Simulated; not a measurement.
# Simulated STM of Pb(110) with every second atom of each close-packed row removed, part 2 of 2

Wanted: filled- and empty-state images of Pb(110) with every second atom of each close-packed row removed.

Plane-wave DFT, PBE, built-in PAW (the session's first sound run).

So far, work function, upper face (eV): step 2 (relaxation) 3.72.

### 3. Band densities for the images (continued)

Band density in the cb plane at fractional x = 0.000, with atoms of Pb within 0.2 Å of it.

Ten steps, logarithmic in the rise over the least value, from '0' (0.000 Å⁻³) to '9' (0.073 Å⁻³), each cell a mean:
```
00001245675886666677756677775898787642100000
00001235677666765567766667787677887542100000
00001235677777765456776666778888876532100000
00001234567777655445666556678888765421000000
00001234567777655455665555667777654321000000
00001235677777766556666655556665543210000000
00001245678777777666667766555444332110000000
00011346787676787776666776544333221100000000
00012346787897788776777787643322111000000000
00012346787998788776777787643322110000000000
00012346787786788776666787544332211000000000
00011345788777777766667776554443321100000000
00001235677877766666666665555555432210000000
00001234667777665555666555566666543211000000
00001234567777655445666555677787765321000000
00001234677877665456666666778888876432100000
00001235677777765567776666788778887532100000
00001235676785666677766677776798787542100000
00001245666896566677636777775899787642100000
```
Columns run along c (16.0 Å, from fractional 0.18 to 0.84 of the cell), rows up along b (7.0 Å). Atoms in or near the plane, at fractional coordinates: Pb at (0.35, 0.00), Pb at (0.35, 0.50), Pb at (0.50, 0.00), Pb at (0.50, 0.50), Pb at (0.64, 0.00).

Band density in the cb plane at fractional x = 0.000, with atoms of Pb within 0.2 Å of it.

Ten steps, logarithmic in the rise over the least value, from '0' (0.00 Å⁻³) to '9' (0.11 Å⁻³), each cell a mean:
```
00001245776896677788788788875898787642100000
00001245787776777788777777887677887542100000
00001235678888776677887777788888876532100000
00001234678888766667777766778888765421000000
00001234677887766666677666667777654321000000
00001235678888776666777766666665543210000000
00001245788888877777777876655544332110000000
00011346788777888888777887654433221100000000
00012356887997788887888887654332111000000000
00012357887998788887888888654322110000000000
00012356887886788887777887654332211000000000
00011346788877887777777887655443321100000000
00001245678888777677777776655555432110000000
00001235677888776666777666666666543211000000
00001234677888766666777666677777765321000000
00001235678888776667777777778888876432100000
00001235678777776778877777788778887532100000
00001245777886677788777788886798887642100000
00001245776997577788878788875999788642100000
```
Columns run along c (16.0 Å, from fractional 0.18 to 0.84 of the cell), rows up along b (7.0 Å). Atoms in or near the plane, at fractional coordinates: Pb at (0.35, 0.00), Pb at (0.35, 0.50), Pb at (0.50, 0.00), Pb at (0.50, 0.50), Pb at (0.64, 0.00).

By hand: a state at energy E under a flat barrier decays with κ = 0.512 √(barrier in eV) Å⁻¹. For the window at +0.3 V the mean barrier is 3.70 − (+0.15) = 3.55 eV, so κ = 0.97 Å⁻¹ for states at the zone centre; the fit gives 1.00 Å⁻¹. It is larger, as for states with momentum along the surface, which decay faster.

Over the biases and setpoints the corrugation runs from 0.89 to 1.4 Å.

### 4. The same run with other settings

A run with a changed input: it repeats the earlier run that gave the images with kpoints.mp_grid.grid from [12, 10, 1] to [3, 2, 1]; its output block differs too.

input.yaml reads:

```yaml
crystal:
  lattice:
    - [4.95, 0.0, 0.0]
    - [0.0, 7.0003571337, 0.0]
    - [0.0, 0.0, 24.0003571337]
  atoms:
    - { symbol: Pb, position: [0.0, 0.0, 0.3541613965] }
    - { symbol: Pb, position: [0.0, 0.5, 0.3541613965] }
    - { symbol: Pb, position: [0.5, 0.25, 0.4270806983] }
    - { symbol: Pb, position: [0.5, 0.75, 0.4270806983] }
    - { symbol: Pb, position: [0.0, 0.0, 0.4999224141] }
    - { symbol: Pb, position: [0.0, 0.5, 0.5000377561] }
    - { symbol: Pb, position: [0.5, 0.2471062344, 0.5748342656] }
    - { symbol: Pb, position: [0.5, 0.7528937656, 0.5748342656] }
    - { symbol: Pb, position: [0.0, 0.0, 0.6353700967] }
kpoints:
  mp_grid: { grid: [3, 2, 1] }
hamiltonian:
  xc: pbe
scf:
  occupations: { method: fermi_dirac, width: 0.05 }
  convergence: { dr2_threshold: 1.0e-09 }
  n_extra_bands: 20
efield:
  axis: 3
  dipole_correction: true
  ramp_position: 0.97
  ramp_width: 0.06
output:
  band_densities: [{ e_range: [-1.0, 0] }, { e_range: [0, 1.0] }]
  write_potential: true
  write_density: true
  volumetric_format: npy
```

Launch:

```console
$ dft run input.yaml --threads 4 --pin off --max-ram 6144MiB --backend cpu --events-out ev --progress --plain --runs-dir out
```

The job ended after 3.6 s (4 threads of AMD EPYC 9R45, shared host; peak memory 1.4 GiB; 11 s of CPU time).

```
                      quantity  this run  earlier run  difference
work function, upper face (eV)     3.667        3.699      -0.032
work function, lower face (eV)     3.533        3.564      -0.031
 dipole along the normal (e·Å)  -0.02573     -0.02592      1.9e-4
  decay constant at -1 V (Å⁻¹)     1.151        1.116       0.034
  decay constant at +1 V (Å⁻¹)    0.9919       0.9846      0.0074
```

What moves beyond 0.01 in its unit (for the dipole 0.5 % and 5e-5 e·Å): decay constant at -1 V (+0.0344 Å⁻¹), work function, upper face (-0.0317 eV), work function, lower face (-0.0307 eV) and dipole along the normal (+0.000188 e·Å).

The change shows in the results, which are not taken further.

### 5. The same run with other settings: magnetization = {"spin_polarized": true}

This step: plane-wave DFT, PBE, built-in PAW; Tersoff-Hamann images, but for the change named below.

Another changed input: it repeats the earlier run that gave the images with magnetization to spin_polarized: true; its output block differs too.

Edit input.yaml of step 4 so:

```diff
@@ -16,3 +16,3 @@
 kpoints:
-  mp_grid: { grid: [3, 2, 1] }
+  mp_grid: { grid: [12, 10, 1] }
 hamiltonian:
@@ -33 +33,3 @@
   volumetric_format: npy
+magnetization:
+  spin_polarized: true
```

Run time: 51 s. Hardware: 4 threads; peak memory 5.6 GiB; 3.3 min of CPU time.

This step gave:

```
dipole along the normal : -0.02593 e·Å
```

```
                      quantity  this run  earlier run  difference
work function, upper face (eV)     3.699        3.699      1.6e-5
work function, lower face (eV)     3.564        3.564     -2.3e-5
 dipole along the normal (e·Å)  -0.02593     -0.02592     -7.4e-6
  decay constant at -1 V (Å⁻¹)     1.116        1.116     -1.4e-6
  decay constant at +1 V (Å⁻¹)    0.9846       0.9846      8.5e-6
```

Nothing in the table moves by 0.01 in its unit (for the dipole 0.5 % and 5e-5 e·Å). The run took 15 SCF cycles against 10.

### 6. Outcome

```yaml
work_function: 3.70 eV
filled_states_sample_bias_minus_0p3_v_setpoint_the_mean_density_at_4_a: corrugation 0.90 Å, highest over Pb
filled_states_sample_bias_minus_1_v_setpoint_the_mean_density_at_4_a: corrugation 1.1 Å, highest over Pb
filled_states_sample_bias_minus_2_v_setpoint_the_mean_density_at_4_a: corrugation 1.1 Å, highest over Pb
empty_states_sample_bias_plus_0p3_v_setpoint_the_mean_density_at_4_a: corrugation 0.89 Å, highest over Pb
empty_states_sample_bias_plus_1_v_setpoint_the_mean_density_at_4_a: corrugation 1.1 Å, highest over Pb
empty_states_sample_bias_plus_2_v_setpoint_the_mean_density_at_4_a: corrugation 1.4 Å, highest over Pb
```

In words: The bright spots lie over Pb in the filled states and over Pb in the empty states, with corrugations from 0.89 to 1.4 Å. Between 3 and 5 Å the density falls as exp(−2κz) with κ from 0.83 to 1.14 Å⁻¹, so the current drops by a factor of 5.3 to 9.8 per ångström. The Tersoff-Hamann model takes an s-wave tip and leaves out forces between tip and sample. Images nearer than 3 Å are at the edge of what it can describe. The in-plane cell was held at the value typed in, not relaxed. Spin-orbit coupling is left out, which matters for the bands of elements this heavy.

[Logs are printed without paths, hosts, clocks, repeated set-up lines and the standing remarks that a program may print on its own settings, such as how far it seeks lower states.]

[Hosts, paths, dates, database ids (printed as entryN), source tags and the programs' standing remarks are cut or masked in the printed files.]
